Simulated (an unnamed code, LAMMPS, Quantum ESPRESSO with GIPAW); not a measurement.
# NMR parameters of a model of aluminosilicate glass, Si6Al6O21

Wanted: shifts and quadrupolar couplings for each kind of site, and the spectra that follow. The system is an aluminosilicate glass of 33 atoms, Si6Al6O21.

## Step 1: A classical quench

A glass has no crystal structure to start from, so one is made by melting and cooling.

6 SiO2 and 3 Al2O3 are placed at random in a cube, melted at 3000 K and cooled at 100 K/ps under a pair potential with partial charges, then annealed from 600 K and put through a short minimisation. The parameters are a working set for making starting structures, not a validated force field for this composition.

glass.data reads:

```
glass

33 atoms
3 atom types

0 7.6970 xlo xhi
0 7.6970 ylo yhi
0 7.6970 zlo zhi

Masses

1 28.085 # Si
2 26.982 # Al
3 15.999 # O

Atoms # charge

1 1 2.4000 1.4226 6.0468 0.4687
2 1 2.4000 3.2705 1.8414 6.9052
3 1 2.4000 2.2878 0.0994 2.0949
4 1 2.4000 0.5768 3.4607 5.7365
5 1 2.4000 2.1939 4.4743 3.5060
6 1 2.4000 7.4232 1.5172 6.7253
7 2 1.8000 7.2622 0.2543 3.5786
8 2 1.8000 5.8764 1.3874 1.0918
9 2 1.8000 2.7536 0.7150 5.6078
10 2 1.8000 6.4244 6.9446 0.8398
11 2 1.8000 5.2177 0.8294 3.8437
12 2 1.8000 7.6836 1.3982 1.8838
13 3 -1.2000 3.9199 7.4841 0.2854
14 3 -1.2000 4.9851 2.2283 5.0424
15 3 -1.2000 0.6721 5.4754 3.0208
16 3 -1.2000 5.4010 0.2712 7.0851
17 3 -1.2000 5.0628 2.9048 0.6997
18 3 -1.2000 2.6170 2.0886 3.3122
19 3 -1.2000 7.4967 4.2717 1.3380
20 3 -1.2000 4.1425 5.0252 1.7753
21 3 -1.2000 6.3115 4.5901 4.3406
22 3 -1.2000 4.0305 5.8893 5.8092
23 3 -1.2000 7.3265 4.7007 7.1822
24 3 -1.2000 7.3373 6.4321 6.3623
[... 6 lines left out ...]
31 3 -1.2000 4.7313 5.2010 3.7848
32 3 -1.2000 0.3803 0.1662 0.3662
33 3 -1.2000 1.7350 3.1419 2.1051
```

in.glass reads:

```
units metal
atom_style charge
boundary p p p
read_data glass.data
pair_style hybrid/overlay coul/dsf 0.25 8.0 pedone 5.5
pair_coeff * * coul/dsf
pair_coeff 1 1 pedone 0 1 1 20 # Si-Si
pair_coeff 1 2 pedone 0 1 1 20 # Si-Al
pair_coeff 1 3 pedone 0.340554 2.0067 2.1 1 # Si-O
pair_coeff 2 2 pedone 0 1 1 20 # Al-Al
pair_coeff 2 3 pedone 0.361581 1.900442 2.164818 0.9 # Al-O
pair_coeff 3 3 pedone 0.042395 1.379316 3.618701 22 # O-O
neigh_modify every 1 delay 0 check yes one 4000
minimize 1e-6 1e-6 300 3000
reset_timestep 0
timestep 0.001
velocity all create 3000 5369 mom yes rot yes
thermo_style custom step temp pe press vol density
thermo 5000
fix 1 all nvt temp 3000 3000 0.1
run 20000
unfix 1
timestep 0.002
thermo 1125
dump 1 all custom 2700 quench.dump id type xs ys zs
dump_modify 1 sort id
fix 2 all nvt temp 3000 300 0.1
run 13500
unfix 2
undump 1
thermo 2500
fix 3 all npt temp 600 300 0.1 iso 1.0 1.0 1.0
run 15000
unfix 3
fix 4 all box/relax iso 0.0
minimize 1e-10 1e-8 2000 20000
write_dump all custom final.dump id type xs ys zs modify sort id
```

The run is started by

```console
lmp -in in.glass -log none -nocite
```

Numbers of over 12 decimals in the logs are rounded to 6 here.

What it wrote:

```text
LAMMPS
  orthogonal box = (0 0 0) to (7.697 7.697 7.697)
  33 atoms
   Step          Temp          E_pair         E_mol          TotEng         Press
         0   0             -136.16854      0             -136.16854      455851.68
       109   0             -518.98975      0             -518.98975     -82764.208
Loop for 109 steps with 33 atoms
Minimization stats:
  Stopping criterion = energy tolerance
  Energy initial, next-to-last, final =
     -136.168537082899  -518.989420643544  -518.989749435806
   Step          Temp          PotEng         Press          Volume        Density
         0   3000          -518.98975     -53697.857      455.9996       2.4266504
      5000   2807.468      -503.43751     -72913.407      455.9996       2.4266504
     10000   2115.5931     -507.79212     -39727.732      455.9996       2.4266504
     15000   2765.4652     -508.92638      14423.258      455.9996       2.4266504
     20000   3184.8477     -505.48479      787.69992      455.9996       2.4266504
Loop for 20000 steps with 33 atoms
   Step          Temp          PotEng         Press          Volume        Density
     20000   3184.8477     -505.48479      787.69992      455.9996       2.4266504
     20250   2902.118      -505.80338     -9536.2456      455.9996       2.4266504
     21375   2678.2676     -508.03883      63.892961      455.9996       2.4266504
     22500   2561.2619     -506.81676     -22535.978      455.9996       2.4266504
     23625   2093.5075     -510.73496      8783.6024      455.9996       2.4266504
     24750   2045.0317     -511.07545     -14261.478      455.9996       2.4266504
     25875   1494.7072     -511.98247     -53174.117      455.9996       2.4266504
     27000   1463.9622     -512.76761     -42317.272      455.9996       2.4266504
     28125   1354.9334     -514.81972     -19653.725      455.9996       2.4266504
     29250   1092.5501     -515.2362      -18544.326      455.9996       2.4266504
     30375   947.43158     -517.53454     -30995.018      455.9996       2.4266504
     31500   652.16618     -517.98587     -12178.111      455.9996       2.4266504
     32625   369.37178     -519.29663     -22738.218      455.9996       2.4266504
     33500   366.12792     -520.34335     -37350.13       455.9996       2.4266504
Loop for 13500 steps with 33 atoms
   Step          Temp          PotEng         Press          Volume        Density
     33500   366.12792     -520.34335     -37350.13       455.9996       2.4266504
     35000   651.23074     -518.57991      5215.2791      437.17536      2.531139
     37500   361.48549     -519.75604      2080.4407      423.12173      2.6152086
     40000   424.18195     -520.20415     -3323.9109      421.72026      2.6238995
     42500   448.36223     -519.83423     -13852.26       440.83683      2.510116
     45000   343.18912     -520.33856     -16908.73       443.7988       2.4933632
     47500   336.71882     -520.47445     -10446.503      433.31241      2.5537039
     48500   242.89144     -520.87761      20372.832      420.79522      2.6296677
Loop for 15000 steps with 33 atoms
WARNING: Energy due to 1 extra global DOFs will be included in minimizer energies
   Step          Temp          PotEng         Press          Volume        Density
     48500   242.89144     -520.87761      20372.832      420.79522      2.6296677
     48511   242.89144     -520.88538      17958.047      421.36877      2.6260883
Loop for 11 steps with 33 atoms
Minimization stats:
  Stopping criterion = energy tolerance
  Energy initial, next-to-last, final =
     -520.877610225444  -520.885381944806  -520.885381995176
```

## Step 2: Relaxation by DFT

Shieldings move by ppm for hundredths of an ångström, so the atoms must first be relaxed by DFT. Cell and atoms are free.

This step: DFT, PBE, plane waves, PAW, scalar-relativistic, relaxation; PAW set soft_1 (unnamed code).

input.yaml reads:

```yaml
crystal:
  lattice:
    - [7.4969989392, 0.0, 0.0]
    - [0.0, 7.4969989392, 0.0]
    - [0.0, 0.0, 7.4969989392]
  atoms:
    - { symbol: Si, position: [0.995887, 0.505476, 0.159275] }
    - { symbol: Si, position: [0.702484, 0.482823, 0.423501] }
    - { symbol: Si, position: [0.526078, 0.82714, 0.522691] }
    - { symbol: Si, position: [0.900917, 0.92327, 0.225094] }
    - { symbol: Si, position: [0.303484, 0.703519, 0.831308] }
    - { symbol: Si, position: [0.654677, 0.153491, 0.691978] }
    - { symbol: Al, position: [0.339087, 0.304597, 0.32481] }
    - { symbol: Al, position: [0.324023, 0.287083, 0.78127] }
    - { symbol: Al, position: [0.021939, 0.971206, 0.658971] }
    - { symbol: Al, position: [0.972797, 0.183595, 0.939417] }
    - { symbol: Al, position: [0.499318, 0.010214, 0.06115] }
    - { symbol: Al, position: [0.359516, 0.643561, 0.213228] }
    - { symbol: O, position: [0.396397, 0.143453, 0.200495] }
    - { symbol: O, position: [0.939198, 0.399715, 0.991037] }
    - { symbol: O, position: [0.695427, 0.934841, 0.156406] }
    - { symbol: O, position: [0.370026, 0.781895, 0.394092] }
    - { symbol: O, position: [0.376976, 0.783084, 0.028031] }
    - { symbol: O, position: [0.582969, 0.022902, 0.550249] }
    - { symbol: O, position: [0.526872, 0.47908, 0.284634] }
    - { symbol: O, position: [0.145646, 0.13866, 0.791142] }
    - { symbol: O, position: [0.688753, 0.352381, 0.604134] }
    - { symbol: O, position: [0.686001, 0.692605, 0.469214] }
    - { symbol: O, position: [0.874537, 0.432382, 0.322378] }
    - { symbol: O, position: [0.506775, 0.163043, 0.854312] }
    - { symbol: O, position: [0.967559, 0.722089, 0.173162] }
    - { symbol: O, position: [0.195484, 0.47891, 0.218343] }
    - { symbol: O, position: [0.330456, 0.326781, 0.546259] }
    - { symbol: O, position: [0.296042, 0.495535, 0.866975] }
    - { symbol: O, position: [0.116635, 0.787002, 0.757077] }
    - { symbol: O, position: [0.9541, 0.958744, 0.438026] }
    - { symbol: O, position: [0.459372, 0.766411, 0.71394] }
    - { symbol: O, position: [0.827621, 0.069806, 0.774891] }
    - { symbol: O, position: [0.993423, 0.065523, 0.113314] }
  symmetry: { detect: false }
kpoints:
  mp_grid: { grid: [2, 2, 2] }
scf:
  occupations: { method: fermi_dirac, width: 0.05 }
hamiltonian:
  xc: pbe
  pseudopotentials: { kind: paw, paw: { folder: soft_1 } }
output:
  forces: true
  stress: true
relax:
  f_tol: 0.04
  max_steps: 100
  escape_saddle: false
  cell: { stress_tol: 0.4, fix: [] }
```

The run is started by

```console
dft run input.yaml --threads 8 --pin off --max-ram 16384MiB --backend cpu --events-out ev --progress --plain --runs-dir out
```

What it wrote:

```text
Engine: dft, aarch64-unknown-linux-gnu
Pseudopotentials: kind: paw
Pseudopotential: Si, paw, valence charge 4, recommended cutoff 420 eV (normal), soft_1/Si.paw
Pseudopotential: Al, paw, valence charge 3, recommended cutoff 420 eV (normal), soft_1/Al.paw
Pseudopotential: O, paw, valence charge 6, recommended cutoff 420 eV (normal), soft_1/O.paw
Functional definition: PBE
  parameter kappa = 0.804
  parameter beta = 0.066725
  exchange = pbe_x(kappa = kappa, mu = beta*pi^2/3)
  correlation = pbe_c(beta = beta)
Crystal: 33 atoms, lattice volume = 421.369 Å³
Basis set: ecut = 420 eV, 8217 PW (Γ), exchange–correlation on 108×108×108 points (8 copies of the dense FFT grid, shifted against one another)
Bands: 117, of which v1, the nominal top of the filled ones, is band 84 counted from 1 (83 counted from 0)
Symmetry: 1 space group operations
k-points: 8
Non-local potential: Si, projectors of the file, l = 0: 2, l = 1: 2, l = 2: 1
Non-local potential: Al, projectors of the file, l = 0: 2, l = 1: 2, l = 2: 1
Non-local potential: O, projectors of the file, l = 0: 2, l = 1: 2, l = 2: 1
PAW form: soft (Blöchl's): semilocal exchange-correlation on the pseudo side does not see the compensation charge
PAW one-centre angular grid: Si, 110 points (default); XC on 64 Gauss nodes
PAW one-centre angular grid: Al, 110 points (default); XC on 64 Gauss nodes
PAW one-centre angular grid: O, 110 points (default); XC on 64 Gauss nodes
Initial density: superposition of atomic densities (chi_scale 0.1, normalization cell, long waves kept (reshape's long-wave potential 0.09 eV rms))
Initial wavefunctions: pseudopotential atomic-orbital guess
Functional: x = pbe(κ = 0.804, μ = 0.219515), c = pbe(β = 0.066725)
SCF iter   1: F=—  HF=-19013.132341 eV  |F-HF|=—  |Δ(HF+E_count)|=         —  Δρ=1.37e-1  dr2=7.54e1  ethr=3.10e-3  ⟨swp⟩=6.0  Hψ=4197  notcnv=0  defer=55
preconditioner: auto → Resta (q_TF=auto, 2.341 Å⁻¹)  ε∞=2.8  [insulator: Δε(μ)=6.067 eV  Ē_g=17.647 eV  σ=0.050 eV  W_gap=1.00  n_scr=80 (ndim 8)  ℏωp=23.4 eV  f_vac=0.061  D(μ)=0.00/eV (n_scr^D=0)  ε∞_Penn≈2.8]
SCF iter   2: F=—  HF=-18992.035255 eV  |F-HF|=—  |Δ(HF+E_count)|=    2.11e1  Δρ=4.62e-2  dr2=4.37e0  ethr=3.10e-3  ⟨swp⟩=3.2  Hψ=2301  notcnv=0  defer=219
SCF iter   3: F=—  HF=-18991.439355 eV  |F-HF|=—  |Δ(HF+E_count)|=   5.96e-1  Δρ=2.25e-2  dr2=1.44e0  ethr=2.60e-3  ⟨swp⟩=2.0  Hψ=1125  notcnv=0  defer=219
SCF iter   4: F=—  HF=-18991.413668 eV  |F-HF|=—  |Δ(HF+E_count)|=   2.57e-2  Δρ=7.17e-3  dr2=1.61e-1  ethr=8.57e-4  ⟨swp⟩=3.1  Hψ=1297  notcnv=0  defer=219
SCF iter   5: F=—  HF=-18991.388573 eV  |F-HF|=—  |Δ(HF+E_count)|=   2.51e-2  Δρ=1.66e-3  dr2=1.03e-2  ethr=9.57e-5  ⟨swp⟩=2.0  Hψ=1636  notcnv=0  defer=220
SCF iter   6: F=—  HF=-18991.401664 eV  |F-HF|=—  |Δ(HF+E_count)|=   1.31e-2  Δρ=9.27e-4  dr2=2.82e-3  ethr=6.12e-6  ⟨swp⟩=2.0  Hψ=1272  notcnv=0  defer=220
SCF iter   7: F=—  HF=-18991.401699 eV  |F-HF|=—  |Δ(HF+E_count)|=   3.52e-5  Δρ=2.26e-4  dr2=2.29e-4  ethr=1.68e-6  ⟨swp⟩=2.0  Hψ=1228  notcnv=0  defer=220
SCF iter   8: F=—  HF=-18991.401847 eV  |F-HF|=—  |Δ(HF+E_count)|=   1.48e-4  Δρ=7.90e-5  dr2=2.51e-5  ethr=1.36e-7  ⟨swp⟩=2.0  Hψ=1244  notcnv=0  defer=220
SCF iter   9: F=—  HF=-18991.402483 eV  |F-HF|=—  |Δ(HF+E_count)|=   6.36e-4  Δρ=5.31e-5  dr2=8.87e-6  ethr=1.49e-8  ⟨swp⟩=2.0  Hψ=1470  notcnv=0  defer=220
SCF iter  10: F=—  HF=-18991.402483 eV  |F-HF|=—  |Δ(HF+E_count)|=   2.46e-7  Δρ=9.37e-6  dr2=3.74e-7  ethr=5.28e-9  ⟨swp⟩=2.0  Hψ=1288  notcnv=0  defer=220
SCF iter  11: F=-18991.402483 eV  HF=-18991.402483 eV  |F-HF|=9.36e-9  |Δ(HF+E_count)|=   3.88e-7  Δρ=4.90e-6  dr2=8.66e-8  ethr=5.95e-11  ⟨swp⟩=5.0  Hψ=3353  notcnv=0
SCF 1 converged in 11 iterations: F = -18991.402483 eV  dr2 = 8.66e-8
[... from here on, the SCF cycles and remarks between the steps are left out, and one step in 2 is shown ...]
[...]
Free energy (F): -18995.433035 eV
Harris-Foulkes:  -18995.433035 eV  (|F-HF|=1.86e-9)
Internal energy: -18995.433035 eV  (E = F + TS)
E sigma→0 (E₀):  -18995.433035 eV
Fermi energy:    4.751032 eV
--- Per-component energies (eV) ---
  E_band       = -732.015213
  E_kinetic    = 4010.625063
  E_local      = -10979.846067  (includes V_loc(G=0)·N_el)
  E_nonlocal   = 1288.306320
  E_hartree    = 4155.303181
  E_xc         = -2082.290924
  E_vxc        = -2398.062567  (∫ρ·V_xc dr)
  E_paw        = -9321.631674  (= ΣΔE_a)
  E_vpaw       = -963.663995  (= ΣTr[D̂ρ^β])
  E_aug_tail   = 0.017005  (compensation charges beyond the density's cutoff)
  E_ewald      = -6065.915939
  E_smearing   = -0.000000  (= −TS)
  E_closure    = -0.000000  (closes the sum)
  Σ components = -18995.433035   (vs F -18995.433035, Δ=0.00e0)
--- Forces (eV/Å), atoms counted from 1 ---
  atom   1  Si    -0.00247820    -0.00746218    -0.00118229
  atom   2  Si    -0.00078878    -0.00106192     0.00118601
  atom   3  Si    -0.00079269    -0.00369622    -0.00064779
  atom   4  Si    -0.00105853     0.00041432    -0.00124850
  atom   5  Si    -0.00078780     0.00235942     0.00082435
  atom   6  Si     0.00053190    -0.00006857    -0.00324727
  atom   7  Al     0.00047612     0.00496425     0.00279026
  atom   8  Al    -0.00429858    -0.00082952    -0.00266960
  atom   9  Al    -0.00159677     0.00791013     0.00413742
  atom  10  Al     0.00164159    -0.00047608    -0.00258281
  atom  11  Al     0.00443778     0.00347271     0.00492205
  atom  12  Al    -0.00023688    -0.00305122     0.00305569
  atom  13  O      0.00029117    -0.00179050    -0.00013252
  atom  14  O      0.00062131     0.00076505     0.00131511
[...]
atom  29  O      0.00271726     0.00016077    -0.00088641
  atom  30  O     -0.00015064    -0.00089321     0.00151658
  atom  31  O      0.00116176    -0.00099084    -0.00181298
  atom  32  O     -0.00350439    -0.00058535     0.00006380
  atom  33  O     -0.00011994    -0.00144428     0.00004607
  max |Σ_I F_I| component: 5.36e-6 eV/Å
--- Stress (GPa, compression-positive) ---
        0.025908       0.009149      -0.028426
        0.009145      -0.012953      -0.003190
       -0.028441      -0.003192      -0.001436
  P = ⅓ Tr σ = 0.0038 GPa (0.038 kbar)
--- Relaxed structure (9 steps of the walk, 9 accepted, 2 SCFs on fresh bases) ---
  F+E_penalty+E_count = -18995.43303492 eV   max|allowed force component| = 7.910e-3 eV/Å   (the final SCF, on the basis selected at the relaxed cell)
  cell:  # Å, volume = 446.6616 Å³
    - [7.851542, 0.126331, -0.463842]
    - [0.126331, 7.510461, 0.090045]
    - [-0.463842, 0.090045, 7.605273]
  atoms:
    - { symbol: Si, position: [0.974000, 0.519910, 0.177742] }
    - { symbol: Si, position: [0.694173, 0.474378, 0.428529] }
    - { symbol: Si, position: [0.531294, 0.808011, 0.535758] }
    - { symbol: Si, position: [0.898611, 0.937068, 0.237594] }
    - { symbol: Si, position: [0.318708, 0.702083, 0.827867] }
    - { symbol: Si, position: [0.653880, 0.143844, 0.685701] }
    - { symbol: Al, position: [0.338601, 0.293209, 0.308452] }
    - { symbol: Al, position: [0.316034, 0.283701, 0.750311] }
    - { symbol: Al, position: [0.023868, 0.984480, 0.665327] }
    - { symbol: Al, position: [0.984808, 0.201864, 0.946675] }
    - { symbol: Al, position: [0.497744, 0.00893465, 0.053060] }
    - { symbol: Al, position: [0.353227, 0.646365, 0.221121] }
    - { symbol: O, position: [0.362811, 0.152855, 0.141800] }
    - { symbol: O, position: [0.926176, 0.420941, 0.993171] }
    - { symbol: O, position: [0.695188, 0.955053, 0.164648] }
    - { symbol: O, position: [0.366540, 0.789142, 0.393099] }
    - { symbol: O, position: [0.381077, 0.784448, 0.031670] }
    - { symbol: O, position: [0.596471, 0.010147, 0.529615] }
    - { symbol: O, position: [0.512623, 0.463280, 0.289831] }
    - { symbol: O, position: [0.133947, 0.163844, 0.788732] }
    - { symbol: O, position: [0.688679, 0.336868, 0.596820] }
    - { symbol: O, position: [0.693361, 0.675765, 0.501391] }
    - { symbol: O, position: [0.864114, 0.436729, 0.331084] }
    - { symbol: O, position: [0.515859, 0.146498, 0.837859] }
    - { symbol: O, position: [0.959392, 0.734437, 0.177513] }
    - { symbol: O, position: [0.188513, 0.484143, 0.229700] }
    - { symbol: O, position: [0.325669, 0.269441, 0.528286] }
    - { symbol: O, position: [0.317585, 0.489191, 0.852329] }
    - { symbol: O, position: [0.139210, 0.793827, 0.747546] }
    - { symbol: O, position: [0.945007, 0.967573, 0.447769] }
    - { symbol: O, position: [0.483984, 0.765868, 0.734061] }
    - { symbol: O, position: [0.840711, 0.070227, 0.787654] }
    - { symbol: O, position: [1.008612, 0.076695, 0.138088] }
[key lines of the parts left out:]
SCF converged after 4 iterations
```

Elapsed: 42 s, on 8 threads of Arm Neoverse V1, shared host; peak memory 2 GiB; 5.2 min of CPU time.

Relaxation path:

| step | energy less that of the first step (eV) | largest force component (eV/Å) | pressure (GPa) | volume (Å³) |
| --- | --- | --- | --- | --- |
| 1 | 0.0000 | 3.2145 | 11.76 | 421.37 |
| 2 | -2.2396 | 2.2339 | 5.38 | 435.85 |
| 3 | -3.5393 | 0.5482 | -0.31 | 448.99 |
| 4 | -3.8119 | 0.2601 | 0.00 | 443.37 |
| 5 | -3.8451 | 0.1346 | 0.03 | 443.81 |
| 6 | -3.8500 | 0.0571 | 0.00 | 443.99 |
| 7 | -3.8508 | 0.0063 | 0.00 | 443.94 |
| 8* | -4.0143 | 0.0071 | 0.55 | 443.94 |
| 9 | -4.0246 | 0.0402 | 0.05 | 446.36 |
| 10 | -4.0245 | 0.0079 | 0.00 | 446.66 |
| 11* | -4.0306 | 0.0079 | 0.00 | 446.66 |

Relaxation steps marked * repeat the geometry before them on a plane-wave basis chosen anew for their cell, so energy and pressure can jump there.

| cell as run | before | after | change |
| --- | --- | --- | --- |
| a (Å) | 7.497 | 7.866 | +4.9 % |
| b (Å) | 7.497 | 7.512 | +0.2 % |
| c (Å) | 7.497 | 7.620 | +1.6 % |
| α (°) | 90.00 | 88.70 | -1.4 % |
| β (°) | 90.00 | 96.86 | +7.6 % |
| γ (°) | 90.00 | 88.16 | -2.0 % |
| volume (Å³/atom) | 12.77 | 13.54 | +6.0 % |

The atoms that moved most (Å, as changes of fractional coordinates times the final cell):

| atom | dx | dy | dz | length |
| --- | --- | --- | --- | --- |
| O13 | -0.235 | 0.061 | -0.430 | 0.494 |
| O27 | -0.036 | -0.433 | -0.140 | 0.456 |
| O22 | 0.041 | -0.123 | 0.240 | 0.272 |
| Si1 | -0.179 | 0.107 | 0.152 | 0.258 |
| Al8 | -0.049 | -0.029 | -0.232 | 0.239 |
| O31 | 0.184 | 0.001 | 0.142 | 0.232 |
| O33 | 0.109 | 0.088 | 0.182 | 0.230 |
| O18 | 0.114 | -0.096 | -0.164 | 0.222 |

The relaxed structure:

```cif
data_structure
_symmetry_space_group_name_H-M 'P 1'
_symmetry_Int_Tables_number 1
_cell_length_a 7.8662
_cell_length_b 7.5121
_cell_length_c 7.6199
_cell_angle_alpha 88.696
_cell_angle_beta 96.859
_cell_angle_gamma 88.158
_cell_volume 446.66
loop_
_atom_site_label
_atom_site_type_symbol
_atom_site_fract_x
_atom_site_fract_y
_atom_site_fract_z
_atom_site_occupancy
Si1 Si 0.97400 0.51991 0.17774 1
Si2 Si 0.69417 0.47438 0.42853 1
Si3 Si 0.53129 0.80801 0.53576 1
Si4 Si 0.89861 0.93707 0.23759 1
Si5 Si 0.31871 0.70208 0.82787 1
Si6 Si 0.65388 0.14384 0.68570 1
Al7 Al 0.33860 0.29321 0.30845 1
Al8 Al 0.31603 0.28370 0.75031 1
Al9 Al 0.02387 0.98448 0.66533 1
Al10 Al 0.98481 0.20186 0.94667 1
Al11 Al 0.49774 0.00893 0.05306 1
Al12 Al 0.35323 0.64637 0.22112 1
O13 O 0.36281 0.15286 0.14180 1
O14 O 0.92618 0.42094 0.99317 1
O15 O 0.69519 0.95505 0.16465 1
O16 O 0.36654 0.78914 0.39310 1
O17 O 0.38108 0.78445 0.03167 1
O18 O 0.59647 0.01015 0.52962 1
O19 O 0.51262 0.46328 0.28983 1
O20 O 0.13395 0.16384 0.78873 1
O21 O 0.68868 0.33687 0.59682 1
O22 O 0.69336 0.67577 0.50139 1
O23 O 0.86411 0.43673 0.33108 1
O24 O 0.51586 0.14650 0.83786 1
O25 O 0.95939 0.73444 0.17751 1
O26 O 0.18851 0.48414 0.22970 1
O27 O 0.32567 0.26944 0.52829 1
O28 O 0.31758 0.48919 0.85233 1
O29 O 0.13921 0.79383 0.74755 1
O30 O 0.94501 0.96757 0.44777 1
O31 O 0.48398 0.76587 0.73406 1
O32 O 0.84071 0.07023 0.78765 1
O33 O 0.00861 0.07670 0.13809 1
```

(Continued in part 2 of 3.)

[Banner, clock, file and message-heading lines were taken out of the pw.x and gipaw.x logs.]

[Logs are printed without paths, hosts, clocks, repeated set-up lines and the standing remarks that a program may print on its own settings, such as how far it seeks lower states.]

[Hosts, paths, dates, database ids (printed as entryN), source tags and the programs' standing remarks are cut or masked in the printed files.]

[Where a shifted k mesh is named, it is that of the shielding runs; field gradients and relaxations by the unnamed code can have run on the unshifted mesh.]

[This study's Quantum ESPRESSO runs used a patched development version (8.0dev).]
